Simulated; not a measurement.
# Simulated STM of 1T-TiSTe, 2 layers, AB

Wanted: filled- and empty-state images of 1T-TiSTe, 2 layers, AB.

Method: plane-wave DFT, r2SCAN-D4, built-in PAW, in the first sound run; inputs show where later runs differ.

Most raw output is cut from this account.

### Step 1. The structure

The cell holds 6 atoms: 2 Te, 2 Ti and 2 S. Its edges and angles: a = 3.580 Å, b = 3.580 Å, c = 50.793 Å, α = 90.0°, β = 90.0°, γ = 120.0°. Vacuum lies along c.

### Step 2. Relaxing the slab

The starting cell is a guess, so the in-plane lattice and the atoms are relaxed first, with the slab cut off from its images along the normal.

File input.yaml:

```yaml
crystal:
  lattice:
    - [3.58, 0.0, 0.0]
    - [-1.79, 3.1003709455, 0.0]
    - [0.0, 0.0, 50.793498658]
  atoms:
    - { symbol: Te, position: [0.6666666667, 0.3333333333, 0.4026105809] }
    - { symbol: Ti, position: [0.0, 0.0, 0.4409556927] }
    - { symbol: S, position: [0.3333333333, 0.6666666667, 0.4689920946] }
    - { symbol: Te, position: [0.0, 0.0, 0.5310079054] }
    - { symbol: Ti, position: [0.3333333333, 0.6666666667, 0.5693530171] }
    - { symbol: S, position: [0.6666666667, 0.3333333333, 0.5973894191] }
  periodic: [true, true, false]
kpoints:
  mp_grid: { grid: [9, 9, 1] }
hamiltonian:
  xc: r2scan
  dispersion: d4
scf:
  occupations: { method: fermi_dirac, width: 0.05 }
  convergence: { dr2_threshold: 1.0e-09 }
relax:
  f_tol: 0.015
  max_steps: 90
  cell: {}
output:
  write_potential: true
  write_density: true
  volumetric_format: npy
```

Command:

```sh
> dft run input.yaml --threads 4 --pin off --max-ram 6144MiB --backend cpu --events-out ev --progress --plain --runs-dir out
```

It took 93 s on 4 threads of Intel Xeon Platinum 8488C (Sapphire Rapids), shared host; peak memory 2 GiB; 5.8 min of CPU time.

Step by step:

| step | energy less that of the first step (eV) | largest force component (eV/Å) | volume (Å³) |
| --- | --- | --- | --- |
| 1 | 0.0000 | 1.7517 | 563.77 |
| 2 | -0.3905 | 0.7074 | 564.77 |
| 3 | -0.4345 | 0.1619 | 564.63 |
| 4 | -0.4372 | 0.0337 | 566.96 |
| 5 | -0.4374 | 0.0028 | 568.34 |
| 6* | -0.4376 | 0.0028 | 568.34 |

Relaxation steps marked * repeat the geometry before them on a plane-wave basis chosen anew for their cell, so energy and pressure can jump there.

The run keeps the 6 symmetry operations that it works with, so distortions that break them were not tested.

| cell as run | before | after | change |
| --- | --- | --- | --- |
| a (Å) | 3.580 | 3.594 | +0.4 % |
| b (Å) | 3.580 | 3.594 | +0.4 % |

The atoms that moved most (Å, along periodic axes as changes of fractional coordinates times the final cell, across vacuum about the mean position):

| atom | dx | dy | dz | length |
| --- | --- | --- | --- | --- |
| S3 | 0.000 | 0.000 | -0.172 | 0.172 |
| S6 | 0.000 | 0.000 | -0.167 | 0.167 |
| Te4 | 0.000 | 0.000 | 0.129 | 0.129 |
| Te1 | 0.000 | 0.000 | 0.119 | 0.119 |
| Ti5 | 0.000 | 0.000 | 0.053 | 0.053 |
| Ti2 | 0.000 | 0.000 | 0.038 | 0.038 |

Final coordinates:

```xyz
6
Lattice="3.5945 0.0000 0.0000 -1.7972 3.1129 0.0000 0.0000 0.0000 50.7935" Properties=species:S:1:pos:R:3
Te    1.7972    1.0376   20.5688
Ti    0.0000    0.0000   22.4361
S     0.0000    2.0753   23.6493
Te    0.0000    0.0000   27.1007
Ti    0.0000    2.0753   28.9725
S     1.7972    1.0376   30.1767
```

Numbers from this step:

* energy at zero smearing: -20817.6473 eV

The lattice constant a goes from 3.580 to 3.594 Å.

### Step 3. Band densities for the images

This step: plane-wave DFT, r2SCAN-D4, built-in PAW; Tersoff-Hamann images.

In the Tersoff-Hamann model the current follows the density of the states between the Fermi level and the bias, at the tip's place. That density is a faint tail, so the mesh is dense, empty bands are added and converged tightly, and narrow windows give the spectrum.

The cell differs from the one that the last finished run ended in (c 50.793 → 26.608 Å).

File input.yaml:

```yaml
crystal:
  lattice:
    - [3.594476562, 0.0, 0.0]
    - [-1.797238281, 3.112908016, 0.0]
    - [0.0, 0.0, 26.607917578]
  atoms:
    - { symbol: Te, position: [0.6666666667, 0.3333333333, 0.3194537857] }
    - { symbol: Ti, position: [0.0, 0.0, 0.3896307137] }
    - { symbol: S, position: [0.3333333333, 0.6666666667, 0.4352277025] }
    - { symbol: Te, position: [0.0, 0.0, 0.5649386173] }
    - { symbol: Ti, position: [0.3333333333, 0.6666666667, 0.6352871237] }
    - { symbol: S, position: [0.6666666667, 0.3333333333, 0.6805462143] }
kpoints:
  mp_grid: { grid: [18, 18, 1] }
hamiltonian:
  xc: r2scan
  dispersion: d4
scf:
  occupations: { method: fermi_dirac, width: 0.05 }
  convergence: { dr2_threshold: 1.0e-09 }
  n_extra_bands: 13
efield:
  axis: 3
  dipole_correction: true
  ramp_position: 0.97
  ramp_width: 0.06
output:
  band_densities:
    - { e_range: [-0.8, 0] }
    - { e_range: [-2.0, 0] }
    - { e_range: [-3.0, 0] }
    - { e_range: [0, 0.8] }
    - { e_range: [0, 2.0] }
    - { e_range: [0, 3.0] }
    - { e_range: [-3.0, -2.8] }
    - { e_range: [-2.8, -2.6] }
    - { e_range: [-2.6, -2.4] }
    - { e_range: [-2.4, -2.2] }
    - { e_range: [-2.2, -2.0] }
    - { e_range: [-2.0, -1.8] }
    - { e_range: [-1.8, -1.6] }
    - { e_range: [-1.6, -1.4] }
    - { e_range: [-1.4, -1.2] }
    - { e_range: [-1.2, -1.0] }
    - { e_range: [-1.0, -0.8] }
    - { e_range: [-0.8, -0.6] }
    - { e_range: [-0.6, -0.4] }
    - { e_range: [-0.4, -0.2] }
    - { e_range: [-0.2, 0.0] }
    - { e_range: [0.0, 0.2] }
    - { e_range: [0.2, 0.4] }
    - { e_range: [0.4, 0.6] }
    - { e_range: [0.6, 0.8] }
    - { e_range: [0.8, 1.0] }
    - { e_range: [1.0, 1.2] }
    - { e_range: [1.2, 1.4] }
    - { e_range: [1.4, 1.6] }
    - { e_range: [1.6, 1.8] }
    - { e_range: [1.8, 2.0] }
    - { e_range: [2.0, 2.2] }
    - { e_range: [2.2, 2.4] }
    - { e_range: [2.4, 2.6] }
    - { e_range: [2.6, 2.8] }
    - { e_range: [2.8, 3.0] }
  band_residual_tolerance: 0.0001
  dos: { projected: true, e_range: [-5, 4] }
  write_potential: true
  write_density: true
  volumetric_format: npy
```

It took 48 s on 4 threads; peak memory 1.6 GiB.

This step gave:

| Quantity | Value |
| --- | --- |
| energy at zero smearing | -20817.6446 eV |
| work function, upper face | 5.142 eV |
| work function, lower face | 4.768 eV |
| dipole along the normal | -0.02310 e·Å |
| decay constant at -0.8 V | 1.346 Å⁻¹ |
| decay constant at -2 V | 1.408 Å⁻¹ |
| decay constant at -3 V | 1.470 Å⁻¹ |
| decay constant at +0.8 V | 1.295 Å⁻¹ |
| decay constant at +2 V | 1.088 Å⁻¹ |
| decay constant at +3 V | 0.9964 Å⁻¹ |
| step between the vacuum levels | 0.3736 eV |

Tip height over the top atom over a1 and a2. Constant current at the density 1.743e-05 e/Å^3, sample bias +2 V.

Ten even steps from '0' (3.91 Å) to '9' (4.10 Å):
```
222233333444444444333332222
222223333333333333333222222
222222222222222222222222222
332222222211112222222233333
333222111111111112223333333
333221111000011112233334443
433221100000001122334444444
433221100000011223344555554
443221000000012234455566555
443211000000112344566666665
543211000001123455667777665
543211000011234566777877766
543211101112345667888888766
543221111223456778889888776
543221112234567788999988776
543221122345667899999998766
443222223445678899999988765
433222233456788999999988765
433222334566788999999887665
433223344567789999999877654
332223345567888999988876554
332233345667788898887766543
322233445667788888877665443
222233445566777777766554433
222233445566667766665544332
222233344555666665554433322
222233344445555554444333222
```
Columns: a1 from 0 to 0.963; rows upwards: a2 from 0 to 0.963.

Tip height over the top atom over a1 and a2. Constant current at the density 2.078e-06 e/Å^3, sample bias -0.8 V.

Values in Å, 12 rows by 16 columns, each cell a mean:
```
2.03 2.15 2.27 2.37 2.43 2.47 2.50 2.51 2.51 2.49 2.46 2.41 2.34 2.24 2.12 2.01
2.26 2.29 2.33 2.36 2.39 2.40 2.41 2.41 2.41 2.40 2.38 2.35 2.31 2.28 2.25 2.24
2.40 2.39 2.38 2.35 2.33 2.31 2.31 2.32 2.34 2.36 2.38 2.40 2.41 2.41 2.41 2.41
2.49 2.46 2.41 2.34 2.28 2.25 2.26 2.31 2.37 2.43 2.47 2.50 2.52 2.53 2.53 2.52
2.54 2.49 2.42 2.34 2.27 2.26 2.32 2.40 2.47 2.53 2.57 2.59 2.61 2.61 2.60 2.58
2.56 2.50 2.42 2.34 2.31 2.35 2.42 2.50 2.56 2.60 2.63 2.65 2.65 2.65 2.63 2.60
2.55 2.48 2.41 2.36 2.37 2.43 2.51 2.57 2.62 2.65 2.67 2.67 2.67 2.66 2.64 2.61
2.52 2.44 2.38 2.37 2.42 2.49 2.56 2.62 2.65 2.67 2.68 2.68 2.67 2.66 2.63 2.59
2.44 2.36 2.33 2.37 2.45 2.53 2.60 2.64 2.66 2.67 2.68 2.67 2.66 2.63 2.59 2.53
2.32 2.25 2.27 2.37 2.47 2.55 2.60 2.64 2.66 2.66 2.66 2.65 2.63 2.58 2.52 2.44
2.13 2.12 2.23 2.37 2.47 2.54 2.59 2.62 2.63 2.64 2.63 2.60 2.56 2.49 2.40 2.28
1.91 2.05 2.23 2.37 2.46 2.52 2.56 2.58 2.59 2.58 2.56 2.52 2.46 2.36 2.23 2.04
```
Columns: a1 from 0 to 0.963; rows upwards: a2 from 0 to 0.963.

Tip height over the top atom over a1 and a2. Constant current at the density 1.755e-06 e/Å^3, sample bias -2 V.

Ten even steps from '_' (3.91 Å) to '@' (4.12 Å):
```
________....::::----==============----::::....________
______......::::::----------------::::::......________
____..........::::::::::::::::::::::..........________
......................::::............................
......................................................
::::::..........____________..........::::::::::::::::
--::::::......______________......::::::--------------
----::::....________________....::::----==============
==----::....______________....::----====++++++++++++==
====--::....____________....::--====++++**********++++
++==--::::..__________..::::--==++++******####******++
++==--::::..________..::::--==++****##############****
++==--::....______....::--==++****##%%%%%%%%%%%%##****
++==--::............::--==++**####%%%%%%@@%%%%%%####**
++==--::..........::--==++**####%%%%@@@@@@@@%%%%####**
++==--::........::--==++****##%%@@@@@@@@@@@@@@%%##****
==--::::......::::--==++**##%%%%@@@@@@@@@@@@%%%%##**++
==--::........::--==++**##%%%%@@@@@@@@@@@@@@%%%%##**++
--::::......::::--==++**##%%%%@@@@@@@@@@@@%%%%##**++==
--::........::--==++****##%%@@@@@@@@@@@@@@%%##****++==
::..........::--==++**####%%%%@@@@@@@@%%%%####**++==--
............::--==++**####%%%%%%@@%%%%%%####**++==--::
..______....::--==++****##%%%%%%%%%%%%##****++==--::..
________....::--==++****##############****++==--::....
________....::--==++++******####******++++==--::....__
________....::--====++++**********++++====--::....____
________....::----====++++++++++++====----::....______
```
Columns: a1 from 0 to 0.963; rows upwards: a2 from 0 to 0.963.

Tip height over the top atom over a1 and a2. Constant current at the density 2.385e-04 e/Å^3, sample bias -3 V.

Ten even steps from '0' (1.94 Å) to '9' (2.79 Å):
```
001223445566666665544322100
111223444555555554443221110
122223344445554444332222111
222233333444444333332222222
333333333333333333333333333
444333222222222233344444444
544433222222222334445555555
554433221111223344556666666
655443221112234455666777766
665443221122344566777777777
665543221223455667788888877
765543222234556778888888887
765543222345567788899998887
765443223445677889999999887
765433233456778899999999887
665433334566788999999999887
654433344567889999999999887
654333345677889999999998877
544333445678899999999998876
543223456678899999999988766
432223456778899999999887765
322223456778899999998877654
221223456778889999888776543
111123456778888888887765432
101123456677888888776654321
000123456677777777766543210
001123455666777766655432110
```
Columns: a1 from 0 to 0.963; rows upwards: a2 from 0 to 0.963.

Density over a1 and a2. Constant height 4 Å over the top atom, sample bias +3 V.

Ten even steps from '0' (4.84 × 1e-5 e/Å³) to '9' (5.60 × 1e-5 e/Å³):
```
444444333333333333333444444
444333333333333333333334444
443333322222222222333334444
443332222111111222233344444
443322211111111122233444444
433322110000001122333444444
433221100000001122334455554
433221000000001223345555555
433211000000011233455566555
433211000000112334556666655
433211000001123345667777665
433211000011233456677777665
433211000112334567788887765
433211111123345678888888765
433221112233456788999988765
433222222334567889999988765
433222223345678899999988765
433322333456678999999987665
433333334556788999999887655
433333345567788999998877655
443334445567788999988776554
443344455667788888887766554
444444455667778888777665544
444444455566677777666555444
444444455556666666655554444
444444445555555555555444444
444444444444444444444444444
```
Columns: a1 from 0 to 0.963; rows upwards: a2 from 0 to 0.963.

The local density of states 4 A over the top atom by energy, zero at the Fermi level; values in e/(Å³ eV):

| energy (eV) | mean over the cell | over S (atom 6) | over Ti (atom 5) |
| --- | --- | --- | --- |
| -2.90 | 4.6e-7 | 1.4e-6 | 6.5e-8 |
| -2.70 | 5.6e-7 | 1.4e-6 | 1.9e-7 |
| -2.30 | 1.1e-6 | 1.8e-6 | 7.6e-7 |
| -2.10 | 1.6e-6 | 2.7e-6 | 9.5e-7 |
| -1.70 | 3.5e-6 | 4.9e-6 | 2.9e-6 |
| -1.50 | 2.7e-6 | 3.8e-6 | 2.3e-6 |
| -1.30 | 6.1e-7 | 8.4e-7 | 5.1e-7 |
| -0.90 | 5.6e-8 | 7.1e-8 | 5.6e-8 |
| -0.70 | 4.4e-8 | 5.1e-8 | 4.7e-8 |
| -0.50 | 3.6e-8 | 4.5e-8 | 3.5e-8 |
| -0.10 | 4.1e-8 | 7.3e-8 | 1.2e-8 |
| 0.10 | 2.3e-6 | 3.8e-6 | 8.5e-7 |
| 0.50 | 4.9e-6 | 6.7e-6 | 3.8e-6 |
| 0.70 | 7.3e-7 | 8.1e-7 | 7.6e-7 |
| 0.90 | 2.9e-7 | 2.9e-7 | 3.2e-7 |
| 1.30 | 1.5e-5 | 1.9e-5 | 1.2e-5 |
| 1.50 | 4.1e-5 | 4.8e-5 | 3.7e-5 |
| 1.70 | 1.2e-5 | 1.4e-5 | 1.1e-5 |
| 2.10 | 2.3e-6 | 3.2e-6 | 1.2e-6 |
| 2.30 | 1.4e-5 | 1.5e-5 | 1.0e-5 |
| 2.70 | 7.0e-5 | 6.7e-5 | 7.1e-5 |
| 2.90 | 3.7e-5 | 3.6e-5 | 3.9e-5 |

States from -3 to 0 eV. Table of planar mean of the window's density by height over the top atom:

| height over the top atom (Å) | planar mean of the window's density (e/Å³) |
| --- | --- |
| 1.50 | 0.00497 |
| 1.75 | 0.00237 |
| 2.00 | 0.00111 |
| 2.25 | 5.1e-4 |
| 2.50 | 2.4e-4 |
| 2.75 | 1.1e-4 |
| 3.00 | 5.2e-5 |
| 3.25 | 2.4e-5 |
| 3.50 | 1.2e-5 |
| 3.75 | 5.5e-6 |
| 4.00 | 2.6e-6 |
| 4.25 | 1.3e-6 |
| 4.50 | 6.1e-7 |
| 4.75 | 3.0e-7 |
| 5.00 | 1.5e-7 |
| 5.25 | 7.1e-8 |
| 5.50 | 3.5e-8 |
| 5.75 | 1.7e-8 |
| 6.00 | 8.5e-9 |
| 6.25 | 4.2e-9 |
| 6.50 | 2.1e-9 |
| 6.75 | 1.0e-9 |

Projected DOS per atom over height of the atomic layer and energy from the Fermi level. Layers: Te Ti S Te Ti S from below.

Ten even steps from '_' (0.0 states/eV) to '@' (5.8 states/eV), each cell a mean:
```
____________
____________
::==....==..
__--..__--..
__..____..__
____________
..@@__..@@__
__::____::__
__==____==__
__::____..__
____________
____________
..____..____
..____::____
::____::____
--__..::____
____________
..__....__..
..::++..::++
____::____::
..__....__..
::..--::..::
```
Columns: height of the atomic layer (Å) from 8.5 to 18.1 (not evenly spaced); rows upwards: energy from the Fermi level (eV) from -4.97 to 3.92.

Band density in the ca plane at fractional y = 0.000, with atoms of Ti and Te within 0.2 Å of it.

Ten steps, logarithmic in the rise over the least value, from '0' (0.00 Å⁻³) to '9' (0.15 Å⁻³), each cell a mean:
```
00000000000000000001224799842100000123332110
00000000000000000122345666642100001244454321
00000000000000000134444433332110001234554432
00000000000000001234444322222210000112334442
00000000000000001234544322222210000012234442
00000000000000001234444332222210000123444432
00000000000000000123444544432100001244554322
00000000000000000012235788742100001233443211
00000000000000000000123799831000000113321100
```
Columns run along c (16.0 Å, from fractional 0.05 to 0.66 of the cell), rows up along a (3.6 Å). Atoms in or near the plane, at fractional coordinates: Ti at (0.39, 0.00), Te at (0.56, 0.00).

Band density in the ca plane at fractional y = 0.000, with atoms of Ti and Te within 0.2 Å of it.

Ten steps, logarithmic in the rise over the least value, from '0' (0.00 Å⁻³) to '9' (0.43 Å⁻³), each cell a mean:
```
00000000000000001123445789852100245765556532
00000000000000011234556666642110135676666542
00000000000000112455666543333211123556666542
00000000000000123456665432333321112334555543
00000000000000123566665432333321111233455543
00000000000000123456665433333321112445665543
00000000000000012345566544432211124566676542
00000000000000001223456778742100135666566532
00000000000000000112345799852100246765655531
```
Columns run along c (16.0 Å, from fractional 0.05 to 0.66 of the cell), rows up along a (3.6 Å). Atoms in or near the plane, at fractional coordinates: Ti at (0.39, 0.00), Te at (0.56, 0.00).

(Continued in part 2 of 2.)

[Logs are printed without paths, hosts, clocks, repeated set-up lines and the standing remarks that a program may print on its own settings, such as how far it seeks lower states.]

[Hosts, paths, dates, database ids (printed as entryN), source tags and the programs' standing remarks are cut or masked in the printed files.]
